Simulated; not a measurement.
# LiBeF3 (model cell, started as cubic perovskite with Be in the octahedra): a soft mode frozen in, part 2 of 2

Wanted: the energy along a soft mode of LiBeF3 (model cell, started as cubic perovskite with Be in the octahedra) and the structure at the end.

DFT PBE, scalar-relativistic, plane waves, PAW; PAW set soft_1.

So far. Step 5 (Energy along the mode, all amplitudes (two of the runs …): The lowest of the steps tried is the last one, at 0.6 Å, 25.6 meV/atom below the parent; the bottom of the well need not coincide with a step. Step 7 (The new phase in its own primitive cell): The largest force component left is 0.051 meV/Å and the pressure is 0.004 GPa, within the tolerances set. The cell now holds 20.16 Å³/atom. The relaxed cell has a = 5.661, c = 10.895 Å (conventional setting).

The structure was built from a prototype and need not be the compound's stable phase.

### 8. Modes of the new phase, k-mesh 6×6×6

A relaxed structure may still be a saddle point, so its zone-centre modes are computed. The response to a homogeneous field gives the Born charges and the dielectric tensor.

Input file input.yaml:

```yaml
crystal:
  lattice:
    - [2.8307319555, 1.6343238565, 3.6317049792]
    - [-2.8307319555, 1.6343238565, 3.6317049792]
    - [0.0, -3.268647713, 3.6317049792]
  atoms:
    - { symbol: Li, position: [0.7607604965, 0.7607604965, 0.7607604965] }
    - { symbol: Be, position: [0.4142788958, 0.4142788958, 0.4142788958] }
    - { symbol: F, position: [0.5663984798, 0.1144671569, 0.5663984798] }
    - { symbol: F, position: [0.1144671569, 0.5663984798, 0.5663984798] }
    - { symbol: F, position: [0.5663984798, 0.5663984798, 0.1144671569] }
kpoints:
  mp_grid: { grid: [6, 6, 6] }
hamiltonian:
  xc: pbe
  pseudopotentials: { kind: paw, paw: { folder: soft_1 } }
scf:
  occupations: { method: fixed }
output:
  eigenvalues: true
phonons:
  method: dfpt
  dielectric: true
  rigid_motions: translations
```

Started as:

```sh
$ dft run input.yaml --threads 4 --pin off --max-ram 16384MiB --backend cpu --events-out ev --progress --plain --runs-dir out
```

Wall time 58 s (4 threads of Arm Neoverse V1, shared host); peak memory 0.97 GiB.

Numbers from this step:

| Item | Value |
| --- | --- |
| sum-rule residual before enforcement | 2.69e-4 eV/Å² |
| miss of the charge sum rule | 8.89e-6 e |
| point group | 3m |
| highest optical mode at the zone centre (no LO-TO term) | 1028 cm⁻¹ |
| lowest optical zone-centre mode | 14.34 cm⁻¹ |
| mean high-frequency dielectric constant | 1.462 |
| largest Born charge (third of the trace) | 1.558 e |
| mean static dielectric constant | 2.853 |
| top of the zone-centre spectrum with the field | 1110 cm⁻¹ |

Without the LO-TO term. Patterns of degenerate modes are one choice out of their space. Modes at Γ, with each element's share of the kinetic energy:

```
mode  frequency (cm⁻¹)  symmetry  Li %  Be %  F %
   1               0.0  acoustic    10    12   78
   2               0.0  acoustic    10    12   78
   3               0.0  acoustic    10    12   78
   4              14.3        A2     0     0  100
   5              57.5         E     0     0  100
   6              57.5         E     0     0  100
   7             175.6        A1    90     0   10
   8             284.7         E    12     6   83
   9             284.7         E    12     6   83
  10             436.5        A1     1    87   12
  11             558.7         E    79     4   18
  12             558.7         E    79     4   18
  13             652.5        A1     0     0  100
  14            1027.6         E     0    78   22
  15            1027.6         E     0    78   22
```

Displacements in mode 4 (14.3 cm⁻¹), the largest set to 1:
```
Li1  0.00  0.00  0.00
Be2  0.00  0.00  0.00
F3  -0.50 -0.87  0.00
F4  -0.50  0.87  0.00
F5   1.00  0.00  0.00
```

Displacements in mode 15 (1027.6 cm⁻¹), the largest set to 1:
```
Li1 -0.02  0.00  0.00
Be2  1.00  0.00  0.00
F3  -0.23  0.12  0.00
F4  -0.23 -0.12  0.00
F5  -0.01  0.00  0.00
```

Optical modes at the zone centre, without and with the macroscopic field of the longitudinal modes; each column is sorted by frequency, so a row need not hold one and the same mode. Modes with and without the field, by row:

```
rank among optical modes  no field (cm⁻¹)  q along (1, 0, 0) (cm⁻¹)  q along (0, 0, 1) (cm⁻¹)
                       1             14.3                      14.3                      14.3
                       2             57.5                      57.5                      57.5
                       3             57.5                      58.5                      57.5
                       4            175.6                     175.6                       248
                       5            284.7                     284.7                     284.7
                       6            284.7                     309.9                     284.7
                       7            436.5                     436.5                     501.5
                       8            558.7                     558.7                     558.7
                       9            558.7                     595.5                     558.7
                      10            652.5                     652.5                     652.8
                      11             1028                      1028                      1028
                      12             1028                      1110                      1028
```

Born charge (rows field, columns displacement) (e), principal values of the symmetric part by kind of site:

```
atom  atoms with these values    low  middle   high   mean
 Li1                        1   0.80    1.10   1.10   1.00
 Be2                        1   1.03    1.82   1.82   1.56
  F3                        3  -1.31   -0.63  -0.61  -0.85
```

In full for F3:

```
-1.14  0.29  0.00
 0.29 -0.80  0.00
 0.00  0.00 -0.61
```

High-frequency dielectric tensor:

```
1.48 0.00 0.00
0.00 1.48 0.00
0.00 0.00 1.42
```

Static dielectric tensor (ions relaxed, fixed cell):

```
2.40 0.00 0.00
0.00 2.40 0.00
0.00 0.00 3.75
```

Transverse modes. Lines of the infrared spectrum (strongest = 100):

```
position (cm⁻¹)  label  relative intensity
             14     A2                 0.0
             58      E                 0.1
            176     A1                  12
            285      E                  13
            436     A1                  15
            559      E                  30
            652     A1                 0.1
           1028      E                 100
```

Before it was imposed, the acoustic sum rule was missed by 2.7e-4 eV/Å² and the charge sum rule by 8.9e-6 e. Small misses are needed for a sound result but don't prove that mesh and cutoff are converged. The lowest optical mode is real, 14.3 cm⁻¹.

### 9. Results

```
unstable mode of the parent                                                      : q = (0, 0, 0), 208i cm⁻¹
depth at the lowest point sampled                                                : 25.6 meV/atom
largest atomic shift at that point                                               : 0.6 Å
space group reached (within 0.01 Å)                                              : R3m
energy gained over the parent (first relaxation, on the mesh of the frozen mode) : 185 meV/atom
volume per atom, phase reached                                                   : 20.2 Å³
gap on the k-mesh, phase reached                                                 : 6.52 eV
lowest optical zone-centre mode, phase reached                                   : 14.3 cm⁻¹
highest optical mode at the zone centre (no LO-TO term), phase reached           : 1028 cm⁻¹
```

**Reading.** Along this mode the structure falls into R3m, 185 meV/atom below the parent. At the parent's cell the well is 25.64 meV/atom deep on the steps tried, with its lowest point at a shift of 0.6 Å. That is the last step tried, so the steps alone don't bracket the bottom of the well. Relaxing atoms and cell changes the gain by +158.99 meV/atom against the lowest step (energies at zero smearing). Most of the total comes from this relaxation. The new phase has no imaginary mode at the zone centre of its cell; other wavevectors were not checked. Of the 4 patterns followed to their end from this parent, this one ends 111 meV/atom above the lowest, Amm2. Each path keeps the symmetry of its pattern, so a lower phase may lie along a pattern not tried. An optical mode within 15 cm⁻¹ of zero is at the mercy of small errors in the force constants, and even its sign is uncertain. The starting cell was built on a prototype and not taken from a measurement, so the phase need not exist.

[Logs are printed without paths, hosts, clocks, repeated set-up lines and the standing remarks that a program may print on its own settings, such as how far it seeks lower states.]

[Hosts, paths, dates, database ids (printed as entryN), source tags and the programs' standing remarks are cut or masked in the printed files.]
